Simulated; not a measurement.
## Phonons of TaAl2 in the C11b ordering

Question: is the lattice of TaAl2 in the C11b ordering stable, and if so, what are its coupling constant and resistivity?

Program: an electronic-structure code. Level of theory: DFT PBE, scalar-relativistic, plane waves, PAW. Results are calculated unless marked as measured.

The structure was built from a prototype and need not be the compound's stable phase.

## (1) The structure

Symmetry: I4/mmm, No. 139, tetragonal system. The conventional cell has a = 3.247 Å, b = 3.247 Å, c = 9.741 Å, α = 90.00°, β = 90.00°, γ = 90.00°. Ta has 8 Al at 2.81 Å nearest. Nearest to Al lie 4 Al at 2.81 Å and 4 Ta at 2.81 Å. Farther neighbours are not listed.

## (2) Relaxation

The structure is brought to rest under this functional.

input.yaml reads:

```yaml
crystal:
  lattice:
    - [3.24695, 0.0, 0.0]
    - [0.0, 3.24695, 0.0]
    - [1.62348, 1.62348, 4.87043]
  atoms:
    - { symbol: Ta, position: [0.0, 0.0, 0.0] }
    - { symbol: Al, position: [0.66666667, 0.66666667, 0.66666667] }
    - { symbol: Al, position: [0.33333333, 0.33333333, 0.33333333] }
kpoints:
  mp_grid: { grid: [10, 10, 10] }
hamiltonian:
  xc: pbe
scf:
  occupations: { method: gaussian, width: 0.1 }
output:
  forces: true
  stress: true
  eigenvalues: true
  write_density: true
  write_potential: true
  elf: true
  volumetric_format: npy
relax:
  adjacent_minimum: "off"
  f_tol: 0.005
  max_steps: 80
  cell: { stress_tol: 0.05 }
```

Launch:

```console
dft run input.yaml --threads 4 --pin off --max-ram 8192MiB --backend cpu --events-out ev --progress --plain --runs-dir out
```

Numbers of over 12 decimals in the logs are rounded to 6 here.

What it wrote:

```text
Engine: dft, x86_64-unknown-linux-gnu
Pseudopotentials: kind: paw
Pseudopotential: Ta, paw, valence charge 13, recommended cutoff 420 eV (normal), Ta.paw
Pseudopotential: Al, paw, valence charge 3, recommended cutoff 420 eV (normal), Al.paw
Functional definition: PBE
  parameter kappa = 0.804
  parameter beta = 0.066725
  exchange = pbe_x(kappa = kappa, mu = beta*pi^2/3)
  correlation = pbe_c(beta = beta)
Crystal: 3 atoms, lattice volume = 51.347 Å³
Basis set: ecut = 420 eV, 989 PW (Γ), exchange–correlation on 48×48×72 points (8 copies of the dense FFT grid, shifted against one another)
Bands: 14, of which v1, the nominal top of the filled ones, is band 10 counted from 1 (9 counted from 0)
Symmetry: 16 space group operations
Space group: I4/mmm (ITA 139), of the structure as read, at distance tolerance 3.7e-5 Å
k-points: 102 of 1000
Non-local potential: Ta, projectors of the file, l = 0: 3, l = 1: 2, l = 2: 2, l = 3: 1
Non-local potential: Al, projectors of the file, l = 0: 2, l = 1: 2, l = 2: 1
PAW form: soft (Blöchl's): semilocal exchange-correlation on the pseudo side does not see the compensation charge
PAW one-centre angular grid: Ta, 590 points (default); XC on 64 Gauss nodes
PAW one-centre angular grid: Al, 110 points (default); XC on 64 Gauss nodes
Initial density: superposition of atomic densities (neutral atoms: chi_scale 0, normalization atom), corrected by the library's trained network
Initial wavefunctions: pseudopotential atomic-orbital guess
Functional: x = pbe(κ = 0.804, μ = 0.219515), c = pbe(β = 0.066725)
SCF iter   1: F=—  HF=-11007.389022 eV  |F-HF|=—  |Δ(HF+E_count)|=         —  Δρ=5.07e-3  dr2=1.04e-2  ethr=1.77e-3  ⟨swp⟩=5.3  Hψ=8311  notcnv=0
preconditioner: auto → Kerker (q_TF=auto, 2.312 Å⁻¹)  [metal: Δε(μ)=0.021 eV  Ē_g=6.040 eV  σ=0.100 eV  W_gap=0.12  n_scr=10 (ndim 8)  ℏωp=17.2 eV  f_vac=0.000  D(μ)=2.50/eV (n_scr^D=24)]
SCF iter   2: F=—  HF=-11007.387473 eV  |F-HF|=—  |Δ(HF+E_count)|=   1.55e-3  Δρ=2.83e-3  dr2=3.00e-3  ethr=5.49e-5  ⟨swp⟩=1.0  Hψ=2245  notcnv=0
SCF iter   3: F=—  HF=-11007.386909 eV  |F-HF|=—  |Δ(HF+E_count)|=   5.64e-4  Δρ=4.32e-4  dr2=8.86e-5  ethr=1.58e-5  ⟨swp⟩=1.9  Hψ=1774  notcnv=0
SCF iter   4: F=—  HF=-11007.386845 eV  |F-HF|=—  |Δ(HF+E_count)|=   6.44e-5  Δρ=8.42e-5  dr2=3.86e-6  ethr=4.67e-7  ⟨swp⟩=2.0  Hψ=1978  notcnv=0
iter 5 did not close the SCF: its close was put off for the readings that it lacked (scf_convergence_deferred on its scf_iter line)
SCF iter   5: F=-11007.386844 eV  HF=-11007.386844 eV  |F-HF|=2.12e-8  |Δ(HF+E_count)|=   9.62e-7  Δρ=1.25e-5  dr2=5.87e-8  ethr=2.03e-8  ⟨swp⟩=2.2  Hψ=1828  notcnv=0
SCF iter   6: F=-11007.386844 eV  HF=-11007.386844 eV  |F-HF|=1.05e-9  |Δ(HF+E_count)|=   1.00e-8  Δρ=2.19e-6  dr2=2.28e-9  ethr=3.09e-10  ⟨swp⟩=6.5  Hψ=8087  notcnv=0
SCF 1 converged in 6 iterations: F = -11007.386844 eV  dr2 = 2.28e-9
  greatest PAW one-centre occupation: 0.999 electrons in one spin orbital (limit 2), on the Ta atom at site 0 (counted from 0), in its partial waves of l = 0
relax step   1: F+E_penalty+E_count = -11007.38684370 eV  Δ(F+E_penalty+E_count) = +0.000e0 eV  max|allowed force component| = 3.534e-1 eV/Å  Δτ_max = 0.0000 Å  P = -3.852 GPa  Ω = 51.347 Å³  (6 SCF iters, dr2 threshold 1.00e-7 eV, accepted)
Crystal: 3 atoms, lattice volume = 47.813 Å³
Basis set: ecut = 420 eV, 925 PW (Γ), exchange–correlation on 48×48×72 points (8 copies of the dense FFT grid, shifted against one another)
Initial density: handed on by an earlier stage of this run
Initial wavefunctions: those handed on with the density
iter 1 solved again at ethr=2.34e-4 eV; its pass at ethr=3.10e-3 eV (dr2=4.44e-2 eV) is discarded
SCF iter   1: F=—  HF=-11007.442348 eV  |F-HF|=—  |Δ(HF+E_count)|=         —  Δρ=6.12e-3  dr2=4.44e-2  ethr=2.34e-4  ⟨swp⟩=1.0  Hψ=9648  notcnv=0
preconditioner: auto → Kerker (q_TF=auto, 2.339 Å⁻¹)  [metal: Δε(μ)=0.018 eV  Ē_g=6.347 eV  σ=0.100 eV  W_gap=0.10  n_scr=10 (ndim 8)  ℏωp=17.8 eV  f_vac=0.000  D(μ)=1.85/eV (n_scr^D=12)]
SCF iter   2: F=—  HF=-11007.435056 eV  |F-HF|=—  |Δ(HF+E_count)|=   7.29e-3  Δρ=3.17e-3  dr2=8.64e-3  ethr=2.33e-4  ⟨swp⟩=1.0  Hψ=1429  notcnv=0
SCF iter   3: F=—  HF=-11007.433543 eV  |F-HF|=—  |Δ(HF+E_count)|=   1.51e-3  Δρ=7.43e-4  dr2=3.78e-4  ethr=4.55e-5  ⟨swp⟩=1.2  Hψ=1505  notcnv=0
SCF iter   4: F=—  HF=-11007.433488 eV  |F-HF|=—  |Δ(HF+E_count)|=   5.45e-5  Δρ=1.11e-4  dr2=5.07e-6  ethr=1.99e-6  ⟨swp⟩=2.3  Hψ=1840  notcnv=0
SCF iter   5: F=—  HF=-11007.433445 eV  |F-HF|=—  |Δ(HF+E_count)|=   4.30e-5  Δρ=1.84e-5  dr2=1.16e-7  ethr=1.58e-9  ⟨swp⟩=11.0  Hψ=10963  notcnv=0
SCF iter   6: F=-11007.433445 eV  HF=-11007.433445 eV  |F-HF|=2.18e-9  |Δ(HF+E_count)|=   1.05e-8  Δρ=2.24e-6  dr2=3.54e-9  ethr=6.12e-10  ⟨swp⟩=5.9  Hψ=8067  notcnv=0
SCF 2 converged in 6 iterations: F = -11007.433445 eV  dr2 = 3.54e-9
relax step   2: F+E_penalty+E_count = -11007.43344496 eV  Δ(F+E_penalty+E_count) = -4.660e-2 eV  max|allowed force component| = 1.186e-2 eV/Å  Δτ_max = 0.0592 Å  P = +4.539 GPa  Ω = 47.813 Å³  energy of the carried Pulay correction = +1.353e-3 eV  (6 SCF iters, dr2 threshold 3.00e-7 eV, accepted)
Crystal: 3 atoms, lattice volume = 49.453 Å³
Basis set: ecut = 420 eV, 997 PW (Γ), exchange–correlation on 48×48×72 points (8 copies of the dense FFT grid, shifted against one another)
iter 1 solved again at ethr=4.50e-6 eV; its pass at ethr=3.10e-3 eV (dr2=8.55e-4 eV) is discarded
SCF iter   1: F=—  HF=-11007.455188 eV  |F-HF|=—  |Δ(HF+E_count)|=         —  Δρ=1.14e-3  dr2=8.46e-4  ethr=4.50e-6  ⟨swp⟩=1.3  Hψ=9622  notcnv=0
preconditioner: auto → Kerker (q_TF=auto, 2.326 Å⁻¹)  [metal: Δε(μ)=0.019 eV  Ē_g=6.169 eV  σ=0.100 eV  W_gap=0.11  n_scr=10 (ndim 8)  ℏωp=17.5 eV  f_vac=0.000  D(μ)=2.21/eV (n_scr^D=24)]
SCF iter   2: F=—  HF=-11007.454835 eV  |F-HF|=—  |Δ(HF+E_count)|=   3.53e-4  Δρ=7.08e-4  dr2=2.92e-4  ethr=4.45e-6  ⟨swp⟩=1.0  Hψ=1428  notcnv=0
SCF iter   3: F=—  HF=-11007.454646 eV  |F-HF|=—  |Δ(HF+E_count)|=   1.89e-4  Δρ=1.51e-4  dr2=1.53e-5  ethr=1.54e-6  ⟨swp⟩=2.4  Hψ=2000  notcnv=0
SCF iter   4: F=—  HF=-11007.454641 eV  |F-HF|=—  |Δ(HF+E_count)|=   5.14e-6  Δρ=3.24e-5  dr2=6.08e-7  ethr=8.06e-8  ⟨swp⟩=2.1  Hψ=1958  notcnv=0
SCF iter   5: F=-11007.454641 eV  HF=-11007.454641 eV  |F-HF|=3.33e-9  |Δ(HF+E_count)|=   3.04e-7  Δρ=4.37e-6  dr2=8.72e-9  ethr=1.58e-9  ⟨swp⟩=9.1  Hψ=9295  notcnv=0
SCF 3 converged in 5 iterations: F = -11007.454641 eV  dr2 = 8.72e-9
relax step   3: F+E_penalty+E_count = -11007.45464095 eV  Δ(F+E_penalty+E_count) = -2.120e-2 eV  max|allowed force component| = 2.148e-2 eV/Å  Δτ_max = 0.0108 Å  P = -0.114 GPa  Ω = 49.453 Å³  energy of the carried Pulay correction = +7.132e-4 eV  (5 SCF iters, dr2 threshold 3.00e-7 eV, accepted)
[...]
relax step   4: F+E_penalty+E_count = -11007.45537249 eV  Δ(F+E_penalty+E_count) = -7.315e-4 eV  max|allowed force component| = 1.355e-2 eV/Å  Δτ_max = 0.0022 Å  P = -0.027 GPa  Ω = 49.402 Å³  energy of the carried Pulay correction = +7.327e-4 eV  (4 SCF iters, dr2 threshold 2.53e-7 eV, accepted)
[...]
relax step   5: F+E_penalty+E_count = -11007.45545086 eV  Δ(F+E_penalty+E_count) = -7.837e-5 eV  max|allowed force component| = 1.987e-3 eV/Å  Δτ_max = 0.0016 Å  P = +0.005 GPa  Ω = 49.399 Å³  energy of the carried Pulay correction = +7.339e-4 eV  (5 SCF iters, dr2 threshold 1.36e-8 eV, accepted)
Basis set: ecut = 420 eV, 981 PW (Γ), exchange–correlation on 48×48×80 points (8 copies of the dense FFT grid, shifted against one another)
Initial wavefunctions: pseudopotential atomic-orbital guess (no wavefunctions were taken with the density)
iter 1 solved again at ethr=2.38e-8 eV; its pass at ethr=3.10e-3 eV (dr2=4.53e-6 eV) is discarded
SCF iter   1: F=—  HF=-11007.455169 eV  |F-HF|=—  |Δ(HF+E_count)|=         —  Δρ=1.54e-4  dr2=4.04e-7  ethr=2.38e-8  ⟨swp⟩=3.3  Hψ=12269  notcnv=0
preconditioner: auto → Kerker (q_TF=auto, 2.327 Å⁻¹)  [metal: Δε(μ)=0.004 eV  Ē_g=6.166 eV  σ=0.100 eV  W_gap=0.02  n_scr=10 (ndim 8)  ℏωp=17.5 eV  f_vac=0.000  D(μ)=2.11/eV (n_scr^D=20)]
SCF iter   2: F=—  HF=-11007.455164 eV  |F-HF|=—  |Δ(HF+E_count)|=   4.41e-6  Δρ=7.86e-5  dr2=1.07e-7  ethr=2.12e-9  ⟨swp⟩=1.8  Hψ=1858  notcnv=0
SCF iter   3: F=—  HF=-11007.455169 eV  |F-HF|=—  |Δ(HF+E_count)|=   4.54e-6  Δρ=1.33e-6  dr2=3.76e-10  ethr=5.64e-10  ⟨swp⟩=2.9  Hψ=2436  notcnv=0
SCF iter   4: F=—  HF=-11007.455169 eV  |F-HF|=—  |Δ(HF+E_count)|=  2.78e-10  Δρ=2.90e-7  dr2=3.63e-11  ethr=1.00e-12  ⟨swp⟩=6.7  Hψ=7090  notcnv=0
SCF iter   5: F=-11007.455169 eV  HF=-11007.455169 eV  |F-HF|=5.46e-12  |Δ(HF+E_count)|=  3.64e-12  Δρ=3.61e-8  dr2=6.72e-13  ethr=1.00e-12  ⟨swp⟩=5.1  Hψ=5292  notcnv=0
SCF 6 converged in 5 iterations: F = -11007.455169 eV  dr2 = 6.72e-13
relax step   6: F+E_penalty+E_count = -11007.45516867 eV  Δ(F+E_penalty+E_count) = +2.822e-4 eV  max|allowed force component| = 2.028e-3 eV/Å  Δτ_max = 0.0000 Å  P = -0.009 GPa  Ω = 49.399 Å³  stress off target by 4.25e-2 GPa  SCF on the basis re-selected at this cell (its energy is not comparable with the rows above)  (5 SCF iters)
basis re-selected at this cell: Δ(F+E_penalty+E_count) = +2.822e-4 eV, ΔP = -0.014 GPa vs the last step (what re-selecting the basis moved, of the pressure what is left beyond the Pulay correction that the steps carried, after the strain that the cell walked since its last selection, with what the two solves' SCF thresholds leave and, on support functions, any second-order correction that the steps lacked; it is no measure of the basis error at this ecutwfc). The dense FFT grid was sized anew with the basis: this SCF ran on 24×24×40 points, the steps before it on 24×24×36, so part of this shift can come from that change (see relax.cell in the input reference). [rest of the remark cut]
SCF converged after 5 iterations
Free energy (F): -11007.455169 eV
Harris-Foulkes:  -11007.455169 eV  (|F-HF|=5.46e-12)
Internal energy: -11007.444643 eV  (E = F + TS)
E sigma→0 (E₀):  -11007.449906 eV
Entropy (-TS):   -0.010526 eV (-3.509 meV/atom)
Fermi energy:    12.249608 eV
--- Per-component energies (eV) ---
  E_band       = -149.560846
  E_kinetic    = 412.270247
  E_local      = -981.012621  (includes V_loc(G=0)·N_el)
  E_nonlocal   = 35.054681
  E_hartree    = 383.527917
  E_xc         = -298.394024
  E_vxc        = -262.536634  (∫ρ·V_xc dr)
  E_paw        = -9331.445222  (= ΣΔE_a)
  E_vpaw       = -120.392499  (= ΣTr[D̂ρ^β])
  E_aug_tail   = 0.000138  (compensation charges beyond the density's cutoff)
  E_ewald      = -1227.445759
  E_smearing   = -0.010526  (= −TS)
  E_closure    = 0.000000  (closes the sum)
  Σ components = -11007.455169   (vs F -11007.455169, Δ=0.00e0)
--- Forces (eV/Å), atoms counted from 1 ---
  atom   1  Ta     0.00000000    -0.00000000     0.00000000
  atom   2  Al     0.00000000     0.00000000     0.00202793
  atom   3  Al    -0.00000000    -0.00000000    -0.00202793
  max |Σ_I F_I| component: 0.00e0 eV/Å
--- Stress (GPa, compression-positive) ---
       -0.034152       0.000000       0.000000
        0.000000      -0.034152       0.000000
        0.000000       0.000000       0.042490
  P = ⅓ Tr σ = -0.0086 GPa (-0.086 kbar)
--- Band table (eV; the first three rows and the last of 102) ---
  k-point 0: bands = [... 6 lower, 8.4141, 10.2157, 12.8386, 12.8386, 14.6854, 15.4721, 16.7390, 18.5335]
  k-point 1: bands = [... 6 lower, 8.8401, 10.2042, 12.8810, 12.8810, 14.6325, 15.4739, 16.8357, 17.9074]
  k-point 2: bands = [... 6 lower, 9.5151, 10.1746, 13.0016, 13.0016, 14.5348, 15.4784, 17.1130, 17.1480]
  k-point 101: bands = [... 6 lower, 8.6359, 9.5997, 10.8968, 11.4594, 11.5929, 13.7998, 15.4302, 16.0638]
--- Relaxed structure (5 steps of the walk, 5 accepted, 1 SCFs on fresh bases) ---
  F+E_penalty+E_count = -11007.45516867 eV   max|allowed force component| = 2.028e-3 eV/Å   (the final SCF, on the basis selected at the relaxed cell)
  cell:  # Å, volume = 49.3990 Å³
    - [3.135652, -4.1310071792502086e-13, -1.6095357104296172e-6]
    - [-4.1310071792034495e-13, 3.135652, -1.6095357104205086e-6]
    - [1.567829, 1.567829, 5.024145]
  atoms:
    - { symbol: Ta, position: [0, 0, 0] }
    - { symbol: Al, position: [0.671699, 0.671699, 0.656602] }
    - { symbol: Al, position: [0.328301, 0.328301, 0.343398] }
```

Wall time 8.6 s (4 threads of Intel Xeon Platinum 8259CL at 2.50GHz (Skylake/Cascade Lake), shared host); peak memory 0.48 GiB.

Relaxation path:

```
step  energy less that of the first step (eV)  largest force component (eV/Å)  pressure (GPa)  volume (Å³)
   1                                   0.0000                          0.3534           -3.85        51.35
   2                                  -0.0466                          0.0119            4.54        47.81
   3                                  -0.0678                          0.0215           -0.11        49.45
   4                                  -0.0685                          0.0135           -0.03        49.40
   5                                  -0.0686                          0.0020            0.00        49.40
  6*                                  -0.0683                          0.0020           -0.01        49.40
```

Relaxation steps marked * repeat the geometry before them on a plane-wave basis chosen anew for their cell, so energy and pressure can jump there.

The run keeps the 16 symmetry operations that it works with, so distortions that break them were not tested.

```
conventional cell, symmetrised  before   after  change
                         a (Å)   3.247   3.136  -3.4 %
                         b (Å)   3.247   3.136  -3.4 %
                         c (Å)   9.741  10.048  +3.2 %
              volume (Å³/atom)   17.12   16.47  -3.8 %
```

The atoms that moved most (Å, as changes of fractional coordinates times the final cell):

```csv
atom,dx,dy,dz,length
Al3,0.000,0.000,0.051,0.051
Al2,0.000,0.000,-0.051,0.051
```

The relaxed structure:

```
Ta Al
1.0
     3.13565    0.00000    0.00000
     0.00000    3.13565    0.00000
     1.56783    1.56783    5.02414
Ta Al
1 2
Direct
  0.00000 0.00000 0.00000
  0.67170 0.67170 0.65660
  0.32830 0.32830 0.34340
```

Numbers from this step:

```
pressure          : -0.008605 GPa
volume per atom   : 16.47 Å³
metallic on mesh  : yes
gap on the k-mesh : 0 eV
```

ELF in the ac plane of the conventional cell at fractional y = 0.000, with atoms of Ta and Al within 0.2 Å of it. It is the smooth field of the valence electrons, not physical close to the nuclei.

Ten even steps from '_' (0.05) to '@' (0.69), each cell a mean:
```
++##@@%%++--++**++--**@@@@##
%%%%**==--==##%%**==--==##%%
::::::--==**%%%%##**==--::::
++++++****##########****++++
@@@@%%####**++++****##%%%%@@
%%%%%%%%**++====++**##%%%%%%
__..--++**++++++++****==::..
..____--**##******##++::____
____::**%%@@%%%%%%@@%%==..__
==++##%%@@@@%%%%%%@@@@%%**++
############################
++++++++**************++++++
****************************
####%%%%%%%%%%%%%%%%%%%%%%##
..::++%%@@@@%%%%@@@@@@##==::
..__..==##%%%%##%%%%##--____
..____--******++****++::____
--==++****++====++******++==
@@@@@@%%##++++==++**##%%@@@@
%%%%######**********####%%%%
----==++**##%%%%####++====--
====--::--**##%%##++--::--==
@@@@%%**--==**##**--==##@@@@
::++@@@@++--++**====##@@%%==
```
Columns run along a (3.1 Å), rows up along c (10.0 Å), edges of the conventional cell, whose origin can differ from the input's. Atoms in or near the plane, at fractional coordinates: Ta at (0.00, 0.00), Al at (0.00, 0.33), Al at (0.00, 0.67).

Valence density in the ac plane of the conventional cell at fractional y = 0.000, with atoms of Ta and Al within 0.2 Å of it. It is the smooth field of the valence electrons, not physical close to the nuclei.

Ten steps, logarithmic in the rise over the least value, from '_' (0.1 e/Å³) to '@' (4.3 e/Å³), each cell a mean:
```
@@@@@@%%**==----====**%%@@@@
%%%%##**==--------====**##%%
======------------------====
--------::::------::::------
------::::::::::::::::------
--------::::::::::::--------
....::::--::::::::::--::::..
____..::----::::::----::____
__..::----------------::....
::--------------------------
----------------------------
::::::----------------::::::
::::::------------------::::
----------------------------
::::--------------------::::
____..::--------------::..__
____..::--::::::::----::..__
::::::----::::::::::----::::
--------::::::::::::::------
------::::::::::::::::::----
----------------------------
****++==--------------==++**
@@@@%%##++==------==++##%%@@
@@@@@@%%**==----==++##@@@@@@
```
Columns run along a (3.1 Å), rows up along c (10.0 Å), edges of the conventional cell, whose origin can differ from the input's. Atoms in or near the plane, at fractional coordinates: Ta at (0.00, 0.00), Al at (0.00, 0.33), Al at (0.00, 0.67).

Electrostatic potential energy in the ac plane of the conventional cell at fractional y = 0.000, with atoms of Ta and Al within 0.2 Å of it. With pseudopotentials it is smooth inside the atoms' cores, unlike the true potential.

Ten even steps from '0' (-43 eV) to '9' (14 eV), each cell a mean:
```
00146899986300
33568999998643
88899999999988
99999999999999
99999999999999
78899999999887
76678999998767
88767999987678
87678999997677
77789999999877
99999999999999
99999999999999
99999999999999
88999999999988
66678999998766
88768999987678
88668999987678
66788999998766
88999999999998
99999999999999
99999999999999
66789999999876
11357999987521
00036899975200
```
Columns run along a (3.1 Å; values clipped at the 3rd and 97th percentile), rows up along c (10.0 Å), edges of the conventional cell, whose origin can differ from the input's. Atoms in or near the plane, at fractional coordinates: Ta at (0.00, 0.00), Al at (0.00, 0.33), Al at (0.00, 0.67).

The largest force is now 0.0020 eV/Å and the largest stress component 0.042 GPa.

(Continued in part 2 of 3.)

[Logs are printed without paths, hosts, clocks, repeated set-up lines and the standing remarks that a program may print on its own settings, such as how far it seeks lower states.]

[Hosts, paths, dates, database ids (printed as entryN), source tags and the programs' standing remarks are cut or masked in the printed files.]
